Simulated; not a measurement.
**MoGe2N4 bilayer (AB) in a perpendicular field**

What dipole does a perpendicular field induce in the MoGe2N4 bilayer (AB), and does the gap follow? A positive field points along +c.

Program: an electronic-structure code. Level of theory: plane-wave DFT, PBE-D3(BJ), built-in PAW. Results are calculated unless marked as measured.

Most raw output is cut from this account.

## Step 1: Starting point

The cell holds 14 atoms: 8 N, 4 Ge and 2 Mo. Cell: a = 3.020 Å, b = 3.020 Å, c = 65.818 Å, α = 90.0°, β = 90.0°, γ = 120.0°. Regions: layer 1: MoGe2N4, 7 atoms (4 N, 2 Ge and 1 Mo); layer 2: MoGe2N4, 7 atoms (4 N, 2 Ge and 1 Mo). Vacuum lies along c.

Structure file:

```cif
data_structure
_symmetry_space_group_name_H-M 'P 1'
_symmetry_Int_Tables_number 1
_cell_length_a 3.0200
_cell_length_b 3.0200
_cell_length_c 65.8182
_cell_angle_alpha 90.000
_cell_angle_beta 90.000
_cell_angle_gamma 120.000
_cell_volume 519.86
loop_
_atom_site_label
_atom_site_type_symbol
_atom_site_fract_x
_atom_site_fract_y
_atom_site_fract_z
_atom_site_occupancy
N1 N 0.00000 0.00000 0.36768 1
Ge2 Ge 0.33333 0.66667 0.37661 1
N3 N 0.33333 0.66667 0.40457 1
Mo4 Mo 0.00000 0.00000 0.42169 1
N5 N 0.33333 0.66667 0.43880 1
Ge6 Ge 0.33333 0.66667 0.46676 1
N7 N 0.00000 0.00000 0.47569 1
N8 N 0.33333 0.66667 0.52431 1
Ge9 Ge 0.66667 0.33333 0.53324 1
N10 N 0.66667 0.33333 0.56120 1
Mo11 Mo 0.33333 0.66667 0.57831 1
N12 N 0.66667 0.33333 0.59543 1
Ge13 Ge 0.66667 0.33333 0.62339 1
N14 N 0.33333 0.66667 0.63232 1
```

## Step 2: Relaxing the slab

The starting cell is a guess, so the in-plane lattice and the atoms are relaxed first, with the slab cut off from its images along the normal.

File input.yaml:

```yaml
crystal:
  lattice:
    - [3.02, 0.0, 0.0]
    - [-1.51, 2.6153967194, 0.0]
    - [0.0, 0.0, 65.8181933578]
  atoms:
    - { symbol: "N", position: [0.0, 0.0, 0.3676794935] }
    - { symbol: Ge, position: [0.3333333333, 0.6666666667, 0.3766096099] }
    - { symbol: "N", position: [0.3333333333, 0.6666666667, 0.4045654061] }
    - { symbol: Mo, position: [0.0, 0.0, 0.4216850528] }
    - { symbol: "N", position: [0.3333333333, 0.6666666667, 0.4388046994] }
    - { symbol: Ge, position: [0.3333333333, 0.6666666667, 0.4667604956] }
    - { symbol: "N", position: [0.0, 0.0, 0.475690612] }
    - { symbol: "N", position: [0.3333333333, 0.6666666667, 0.524309388] }
    - { symbol: Ge, position: [0.6666666667, 0.3333333333, 0.5332395044] }
    - { symbol: "N", position: [0.6666666667, 0.3333333333, 0.5611953006] }
    - { symbol: Mo, position: [0.3333333333, 0.6666666667, 0.5783149472] }
    - { symbol: "N", position: [0.6666666667, 0.3333333333, 0.5954345939] }
    - { symbol: Ge, position: [0.6666666667, 0.3333333333, 0.6233903901] }
    - { symbol: "N", position: [0.3333333333, 0.6666666667, 0.6323205065] }
  periodic: [true, true, false]
kpoints:
  mp_grid: { grid: [12, 12, 1] }
hamiltonian:
  xc: pbe
  dispersion: d3bj
scf:
  occupations: { method: fermi_dirac, width: 0.05 }
  convergence: { dr2_threshold: 1.0e-09 }
relax:
  f_tol: 0.004
  max_steps: 90
  cell: {}
output:
  write_potential: true
  write_density: true
  volumetric_format: npy
```

On the command line:

```console
$ dft run input.yaml --threads 4 --pin off --max-ram 6144MiB --backend cpu --events-out ev --progress --plain --runs-dir out
```

The job ended after 4.5 min (4 threads of Arm Neoverse V2, shared host; peak memory 1.6 GiB; 18 min of CPU time).

Step by step:

| step | energy less that of the first step (eV) | largest force component (eV/Å) | volume (Å³) |
| --- | --- | --- | --- |
| 1 | 0.0000 | 1.4692 | 519.86 |
| 2 | -0.5215 | 0.7134 | 507.32 |
| 3 | -0.5528 | 0.2809 | 510.77 |
| 4 | -0.5582 | 0.1196 | 511.48 |
| 5 | -0.5583 | 0.0254 | 512.63 |
| 6 | -0.5590 | 0.0018 | 512.07 |
| 7* | -0.5522 | 0.0021 | 512.07 |
| 8 | -0.5524 | 0.0005 | 511.93 |
| 9* | -0.5523 | 0.0004 | 511.93 |

Relaxation steps marked * repeat the geometry before them on a plane-wave basis chosen anew for their cell, so energy and pressure can jump there.

The run keeps the 6 symmetry operations that it works with, so distortions that break them were not tested.

```csv
cell as run,before,after,change
a (Å),3.020,2.997,-0.8 %
b (Å),3.020,2.997,-0.8 %
```

The atoms that moved most (Å, along periodic axes as changes of fractional coordinates times the final cell, across vacuum about the mean position):

| atom | dx | dy | dz | length |
| --- | --- | --- | --- | --- |
| N8 | 0.000 | 0.000 | -0.189 | 0.189 |
| N7 | 0.000 | 0.000 | 0.188 | 0.188 |
| N14 | 0.000 | 0.000 | 0.149 | 0.149 |
| N1 | 0.000 | 0.000 | -0.148 | 0.148 |
| Ge6 | 0.000 | 0.000 | 0.145 | 0.145 |
| Ge9 | 0.000 | 0.000 | -0.145 | 0.145 |
| N5 | 0.000 | 0.000 | 0.111 | 0.111 |
| N10 | 0.000 | 0.000 | -0.111 | 0.111 |

Final coordinates:

```cif
data_structure
_symmetry_space_group_name_H-M 'P 1'
_symmetry_Int_Tables_number 1
_cell_length_a 2.9969
_cell_length_b 2.9969
_cell_length_c 65.8182
_cell_angle_alpha 90.000
_cell_angle_beta 90.000
_cell_angle_gamma 120.000
_cell_volume 511.93
loop_
_atom_site_label
_atom_site_type_symbol
_atom_site_fract_x
_atom_site_fract_y
_atom_site_fract_z
_atom_site_occupancy
N1 N 0.00000 0.00000 0.36542 1
Ge2 Ge 0.33333 0.66667 0.37512 1
N3 N 0.33333 0.66667 0.40361 1
Mo4 Mo 0.00000 0.00000 0.42205 1
N5 N 0.33333 0.66667 0.44049 1
Ge6 Ge 0.33333 0.66667 0.46896 1
N7 N 0.00000 0.00000 0.47855 1
N8 N 0.33333 0.66667 0.52143 1
Ge9 Ge 0.66667 0.33333 0.53104 1
N10 N 0.66667 0.33333 0.55951 1
Mo11 Mo 0.33333 0.66667 0.57795 1
N12 N 0.66667 0.33333 0.59640 1
Ge13 Ge 0.66667 0.33333 0.62489 1
N14 N 0.33333 0.66667 0.63458 1
```

The lattice constant a goes from 3.020 to 2.997 Å.

## Step 3: Atoms held, field 0, start network

A sawtooth potential applies the field, turning back in the middle of the vacuum. With the dipole correction the typed value is the field outside the slab. The induced dipole is small, so the SCF threshold is tight.

The cell differs from the one that the last finished run ended in (c 65.818 → 35.715 Å).

File input.yaml:

```yaml
crystal:
  lattice:
    - [2.9968710934, 0.0, 0.0]
    - [-1.4984355467, 2.5953664987, 0.0]
    - [0.0, 0.0, 35.7153432889]
  atoms:
    - { symbol: "N", position: [0.0, 0.0, 0.251992538] }
    - { symbol: Ge, position: [0.3333333333, 0.6666666667, 0.2698534083] }
    - { symbol: "N", position: [0.3333333333, 0.6666666667, 0.3223590342] }
    - { symbol: Mo, position: [0.0, 0.0, 0.3563501544] }
    - { symbol: "N", position: [0.3333333333, 0.6666666667, 0.3903321151] }
    - { symbol: Ge, position: [0.3333333333, 0.6666666667, 0.442802214] }
    - { symbol: "N", position: [0.0, 0.0, 0.4604696619] }
    - { symbol: "N", position: [0.3333333333, 0.6666666667, 0.5394907585] }
    - { symbol: Ge, position: [0.6666666667, 0.3333333333, 0.5572027001] }
    - { symbol: "N", position: [0.6666666667, 0.3333333333, 0.6096691882] }
    - { symbol: Mo, position: [0.3333333333, 0.6666666667, 0.6436496255] }
    - { symbol: "N", position: [0.6666666667, 0.3333333333, 0.6776409585] }
    - { symbol: Ge, position: [0.6666666667, 0.3333333333, 0.7301465899] }
    - { symbol: "N", position: [0.3333333333, 0.6666666667, 0.748007462] }
kpoints:
  mp_grid: { grid: [18, 18, 1] }
  band_path:
    path: [[0, 0, 0], [0.5, 0, 0], [0.33333333, 0.33333333, 0], [0, 0, 0]]
    npoints: 16
hamiltonian:
  xc: pbe
  dispersion: d3bj
scf:
  occupations: { method: fermi_dirac, width: 0.05 }
  convergence: { dr2_threshold: 1.0e-10 }
efield:
  axis: 3
  dipole_correction: true
  ramp_position: 0.97
  ramp_width: 0.06
  amplitude: 0
output:
  dos: { projected: true, e_range: [-6, 5] }
  bader: true
  write_potential: true
  write_density: true
  volumetric_format: npy
  elf: true
```

Elapsed: 78 s, on 4 threads; peak memory 1.3 GiB; 5.1 min of CPU time.

This step gave:

```
dipole along the normal            : 0.004510 e·Å
gap along the path                 : 1.064 eV
smallest direct gap along the path : 1.710 eV
step between the vacuum levels     : -0.1049 eV
ionisation energy, upper face      : 5.508 eV
electron affinity, upper face      : 4.444 eV
ionisation energy, lower face      : 5.613 eV
gap, the smaller of path and mesh  : 1.063 eV
```

Running mean over a fixed 2.5 Å (it still follows the layers) of the planar mean; the ramp of the sawtooth is left out. Electron's electrostatic potential energy less the Fermi level against z:

z (Å), electron's electrostatic potential energy less the Fermi level (eV) and a bar from the least value:
```
        4        5.0 ##############################
        5        5.0 ##############################
        6        5.0 ##############################
        7        4.7 #############################
        8       -0.8 #####################
        9       -8.1 #########
       10       -9.3 #######
       11       -7.1 ###########
       12      -12.0 ###
       13      -13.6 #
       14       -8.6 ########
       15       -8.3 #########
       16       -9.3 #######
       17       -4.9 ##############
       18       -0.3 ######################
       19       -6.8 ###########
       20       -9.6 #######
       21       -7.5 ##########
       22      -10.5 #####
       23      -13.9 
       24      -10.3 ######
       25       -7.5 ##########
       26       -9.6 #######
       27       -6.6 ############
       28        1.5 ########################
       29        4.8 ##############################
       30        4.9 ##############################
       31        4.9 ##############################
       32        4.9 ##############################
```

The density of states has structure finer than the step of the table below, so its rows give means over 0.2 eV, whole bins alone (the curve runs from -6 to 2.49 eV). Peaks (eV: height): -3.82: 14.5, -2.99: 12.9, -2.94: 12.8, 1.53: 21.7, 1.64: 18.2, 1.91: 12.9, 2.05: 17.3.

Table of density of states by energy, zero at the Fermi level of the run, which the smearing sets inside the gap; means over each step:

```csv
energy (eV),density of states (states/eV a cell)
-5.8,9.43
-5.6,10.7
-5.4,9.50
-5.2,7.43
-5.0,5.72
-4.8,5.57
-4.6,6.38
-4.4,4.46
-4.2,7.16
-4.0,11.7
-3.8,11.3
-3.6,10.0
-3.4,10.1
-3.2,9.32
-3.0,10.2
-2.8,7.13
-2.6,4.84
-2.4,2.47
-2.2,0.978
-2.0,0.170
-1.8,7.44
-1.6,5.82
-1.4,2.42
-1.2,1.08
-1.0,0.812
-0.8,1.27
-0.6,0.640
-0.4,0
-0.2,0
0.0,0
0.2,0
0.4,0.00175
0.6,0.361
0.8,0.788
1.0,1.02
1.2,1.39
1.4,4.54
1.6,11.9
1.8,4.98
2.0,13.8
2.2,9.70
```

Projected DOS per atom over height of the atomic layer and energy from the Fermi level. Layers: N Ge N Mo N Ge N N Ge N Mo N Ge N from below.

Ten even steps from '_' (0.00 states/eV) to '@' (3.08 states/eV), each cell a mean:
```
__....%%....____....++....__
____..##..________..@@..____
____..++..____......**......
______..____________..______
____________________________
____________________________
____________________________
____________________________
____________________________
______..____________..______
______@@____________++______
____________________++______
..__..__..__..______________
::__::__::__--::__..__..__..
==__--..--__::--__::..--__++
--__==::--__::::__--::--__::
--__--::==__----__==::==__--
..__......__..::__::..::__..
..__..::..__....__......__..
..__..::..__....__......__..
::..::::::..::::..::::::..::
::__::::::..::::..--::::..::
```
Columns: height of the atomic layer (Å) from 9 to 26.7 (not evenly spaced); rows upwards: energy from the Fermi level (eV) from -5.96 to 2.41.

Electronic bands along the path, in eV, zero at the Fermi level of the run, which the smearing sets inside the gap:

| point | band 59 | band 60 | band 61 | band 62 | band 63 | band 64 | band 65 | band 66 |
| --- | --- | --- | --- | --- | --- | --- | --- | --- |
| Γ | -2.73 | -2.21 | -0.81 | -0.58 | 1.52 | 1.61 | 1.68 | 1.83 |
| halfway | -2.76 | -2.53 | -1.57 | -1.47 | 1.46 | 1.60 | 1.87 | 1.92 |
| M | -2.85 | -2.74 | -1.77 | -1.66 | 1.68 | 1.79 | 1.90 | 2.01 |
| halfway | -2.81 | -2.66 | -1.64 | -1.54 | 1.16 | 1.27 | 2.20 | 2.31 |
| K | -2.45 | -2.34 | -1.31 | -1.21 | 0.50 | 0.60 | 2.54 | 2.66 |
| halfway | -2.81 | -2.64 | -1.78 | -1.67 | 1.54 | 1.65 | 1.97 | 2.05 |
| Γ | -2.73 | -2.21 | -0.81 | -0.58 | 1.52 | 1.61 | 1.68 | 1.83 |

ELF in the ca plane at fractional y = 0.667, with atoms of Ge and N and Mo within 0.2 Å of it. It is the smooth field of the valence electrons, not physical close to the nuclei.

Ten even steps from '0' (0.00) to '9' (0.79), each cell a mean:
```
00000000000000000146787631012114521210136787
00000000000000000146787631012124521210136787
00000000000000000024666432357632226763234566
00000000000000000001333224799972269997422333
00000000000000000001220004994783287489410022
00000000000000000001220004993683286389400022
00000000000000000001232124799972279998421233
00000000000000000023565432368732236864234565
```
Columns run along c (16.0 Å, from fractional 0.04 to 0.48 of the cell), rows up along a (3.0 Å). Atoms in or near the plane, at fractional coordinates: Ge at (0.27, 0.33), N at (0.32, 0.33), N at (0.39, 0.33), Ge at (0.44, 0.33).

Valence density in the ca plane at fractional y = 0.667, with atoms of Ge and N and Mo within 0.2 Å of it. It is the smooth field of the valence electrons, not physical close to the nuclei.

Values in e/Å³, 5 rows by 16 columns, each cell a mean:
```
 0  0  0  0  0  0  0  0  0  0  0  1  0  0  0  0
 0  0  0  0  0  0  0  0  1  0  0  1  0  0  0  0
 0  0  0  0  0  0  0  0  9  1  2  1  2  1  8  1
 0  0  0  0  0  0  0  0 18  1  3  1  2  2 17  3
 0  0  0  0  0  0  0  0  1  0  1  0  1  0  1  0
```
Columns run along c (16.0 Å, from fractional 0.04 to 0.48 of the cell), rows up along a (3.0 Å). Atoms in or near the plane, at fractional coordinates: Ge at (0.27, 0.33), N at (0.32, 0.33), N at (0.39, 0.33), Ge at (0.44, 0.33).

Electrostatic potential energy in the ca plane at fractional y = 0.667, with atoms of Ge and N and Mo within 0.2 Å of it. With pseudopotentials it is smooth inside the atoms' cores, unlike the true potential.

Ten even steps from '0' (-45 eV) to '9' (10 eV), each cell a mean:
```
99999999999998888899987546899998888999999876
99999999999998888899987546899998888999999876
99999999999998766889988767889987667899999887
99999999999987433577547888645874335899999646
99999999999985211364004887200552113689997101
99999999999985211364004887200552113689997101
99999999999987423577437888634774235799998535
99999999999998766789888777889987667899999887
```
Columns run along c (16.0 Å, from fractional 0.12 to 0.56 of the cell; values clipped at the 3rd and 97th percentile), rows up along a (3.0 Å). Atoms in or near the plane, at fractional coordinates: Ge at (0.27, 0.33), N at (0.32, 0.33), N at (0.39, 0.33), Ge at (0.44, 0.33), N at (0.54, 0.33).

The gap is 1.06 eV, with the valence edge 5.51 eV and the conduction edge 4.44 eV under the upper vacuum level.

## Step 4: Atoms held, field 0.05 V/Å

input.yaml: that of step 3 with these lines changed.

```diff
@@ -36,6 +36,4 @@
   ramp_width: 0.06
-  amplitude: 0
+  amplitude: 0.05
 output:
-  dos: { projected: true, e_range: [-6, 5] }
-  bader: true
   write_potential: true
@@ -43,2 +41 @@
   volumetric_format: npy
-  elf: true
```

The job ended after 63 s (4 threads; peak memory 1.2 GiB).

The dipole is 0.0402 e·Å, 0.0357 e·Å from its value without field, and the gap 1.127 eV.

## Step 5: Atoms held, field -0.05 V/Å

input.yaml: that of step 4 with these lines changed.

```diff
@@ -36,3 +36,3 @@
   ramp_width: 0.06
-  amplitude: 0.05
+  amplitude: -0.05
 output:
```

The job ended after 69 s (4 threads; peak memory 1.2 GiB; 4.5 min of CPU time).

The dipole is -0.0311 e·Å, -0.0356 e·Å from its value without field, and the gap 0.981 eV.

## Step 6: Single point, field 0.1 V/Å

input.yaml: that of step 5 with these lines changed.

```diff
@@ -34,5 +34,5 @@
   dipole_correction: true
-  ramp_position: 0.97
-  ramp_width: 0.06
-  amplitude: -0.05
+  ramp_position: 0.9555
+  ramp_width: 0.089
+  amplitude: 0.1
 output:
```

Run time: 71 s. Hardware: 4 threads; peak memory 1.2 GiB; 4.6 min of CPU time.

The dipole is 0.0758 e·Å, 0.0713 e·Å from its value without field, and the gap 1.071 eV.

## Step 7: Single point, field 0.2 V/Å

input.yaml: that of step 6 with these lines changed.

```diff
@@ -36,3 +36,3 @@
   ramp_width: 0.089
-  amplitude: 0.1
+  amplitude: 0.2
 output:
```

It took 70 s on 4 threads; peak memory 1.2 GiB; 4.6 min of CPU time.

The dipole is 0.147 e·Å, 0.143 e·Å from its value without field, and the gap 0.900 eV.

## Step 8: Atoms held, field 0.3 V/Å

input.yaml: that of step 7 with these lines changed.

```diff
@@ -34,6 +34,8 @@
   dipole_correction: true
-  ramp_position: 0.9555
-  ramp_width: 0.089
-  amplitude: 0.2
+  ramp_position: 0.9535
+  ramp_width: 0.0931
+  amplitude: 0.3
 output:
+  dos: { projected: true, e_range: [-6, 5] }
+  bader: true
   write_potential: true
@@ -41 +43,2 @@
   volumetric_format: npy
+  elf: true
```

Elapsed: 95 s, on 4 threads; peak memory 1.3 GiB; 6.2 min of CPU time.

The dipole is 0.219 e·Å, 0.214 e·Å from its value without field, and the gap 0.711 eV.

## Step 9: Response, atoms held

This step: plane-wave DFT, PBE-D3(BJ), built-in PAW; response to a field along the normal, atoms held.

The dipoles give the slope, and the difference of two potentials shows where the field is screened.

Numbers from this step:

- equivalent conductor thickness p/(ε₀AE): 16.59 Å
- distance between the outer atoms: 17.72 Å

Table of dipole of the cell by applied field:

```csv
applied field (V/Å),dipole of the cell (e·Å)
-0.050,-0.0311
0.000,0.00451
0.050,0.0402
0.100,0.0758
0.200,0.147
0.300,0.219
```

Local field over the applied field, running mean. From the potentials at -0.05 and 0.05 V/Å; running mean over 2.5 Å. The local field over applied field by z:

z (Å), local field over applied field and a bar:
```
        5      0.998 ##############################
        6      0.984 ##############################
        7      0.877 ##########################
        8      0.576 #################
        9      0.266 #######
       10      0.148 ###
       11      0.131 ##
       12      0.082 #
       13      0.063 
       14      0.112 ##
       15      0.136 ##
       16      0.185 ####
       17      0.352 #########
       18      0.434 ############
       19      0.295 ########
       20      0.158 ###
       21      0.131 ##
       22      0.095 #
       23      0.058 
       24      0.097 #
       25      0.134 ##
       26      0.162 ###
       27      0.336 #########
       28      0.672 ####################
       29      0.928 ############################
       30      0.992 ##############################
       31      0.999 ##############################
```

The induced electron density oscillates, so the rows of the table below give means over windows of 1 Å about each position, cut where the curve ends. Its first 14 maxima inside the range that stand out by 2 % of the span (Å: e/Å³ per V/Å): 8.2: 0.00380, 9.2: 0.00183, 10.7: 0.00107, 11.6: 0.00174, 13.2: 3.8e-4, 14.3: 3.7e-4, 15.6: 0.00193, 16.5: -6.1e-4, 18.6: 0.00324, 19.5: 0.00177, 21.0: 0.00104, 21.9: 0.00170, 23.5: 3.9e-4, 24.6: 3.6e-4. Its first 14 minima: 8.9: 6.5e-4, 9.8: -0.00198, 11.2: -3.6e-4, 12.2: -3.9e-4, 13.8: -0.00171, 14.7: -0.00104, 16.2: -0.00175, 17.1: -0.00325, 19.2: 6.0e-4, 20.1: -0.00193, 21.4: -3.8e-4, 22.5: -3.7e-4, 24.1: -0.00174, 25.0: -0.00107.

Electrons, planar mean, per unit field. Table of induced electron density by z; means over each step:

| z (Å) | induced electron density (e/Å³ per V/Å) |
| --- | --- |
| 5 | 7.1e-6 |
| 6 | 8.3e-5 |
| 7 | 7.4e-4 |
| 8 | 0.00303 |
| 9 | 0.00137 |
| 10 | -8.5e-4 |
| 11 | 5.3e-4 |
| 12 | 2.6e-4 |
| 13 | 1.5e-4 |
| 14 | -5.5e-4 |
| 15 | -1.0e-4 |
| 16 | -7.9e-5 |
| 17 | -0.00226 |
| 18 | 7.8e-4 |
| 19 | 0.00184 |
| 20 | -6.0e-4 |
| 21 | 4.3e-4 |
| 22 | 4.7e-4 |
| 23 | 5.9e-6 |
| 24 | -4.8e-4 |
| 25 | -4.4e-4 |
| 26 | 5.9e-4 |
| 27 | -0.00205 |
| 28 | -0.00240 |
| 29 | -4.1e-4 |
| 30 | -4.2e-5 |
| 31 | -3.8e-6 |

The smaller of the gaps on the path and on the k-mesh, counted as 0 under 0.03 eV. Gap against applied field:

```csv
applied field (V/Å),gap (eV)
-0.050,0.981
0.000,1.06
0.050,1.13
0.100,1.07
0.200,0.900
0.300,0.711
```

By hand: between -0.05 and 0.05 V/Å the dipole changes by 0.07131 e·Å, a slope of 0.7131 e·Å²/V. A perfect conductor of thickness t has p = ε₀AEt, so t = 180.95 × 0.7131 / 7.778 = 16.59 Å (e/ε₀ = 180.95 V·Å, A in Å²).

The induced dipole is that of a conductor 16.59 Å thick.

(Continued in part 2 of 2.)

[Logs are printed without paths, hosts, clocks, repeated set-up lines and the standing remarks that a program may print on its own settings, such as how far it seeks lower states.]

[Hosts, paths, dates, database ids (printed as entryN), source tags and the programs' standing remarks are cut or masked in the printed files.]

[Maps of the electrostatic potential energy from the program leave out the sawtooth potential of an applied field or a dipole correction, so their vacuum need not be flat; planar profiles and work functions include it.]

[The density of states shown here was stored with 400 of the rows of the run's finer table, so its peaks can read low, often by over a quarter, or be missed, and its means over a window can be off by a tenth or more.]
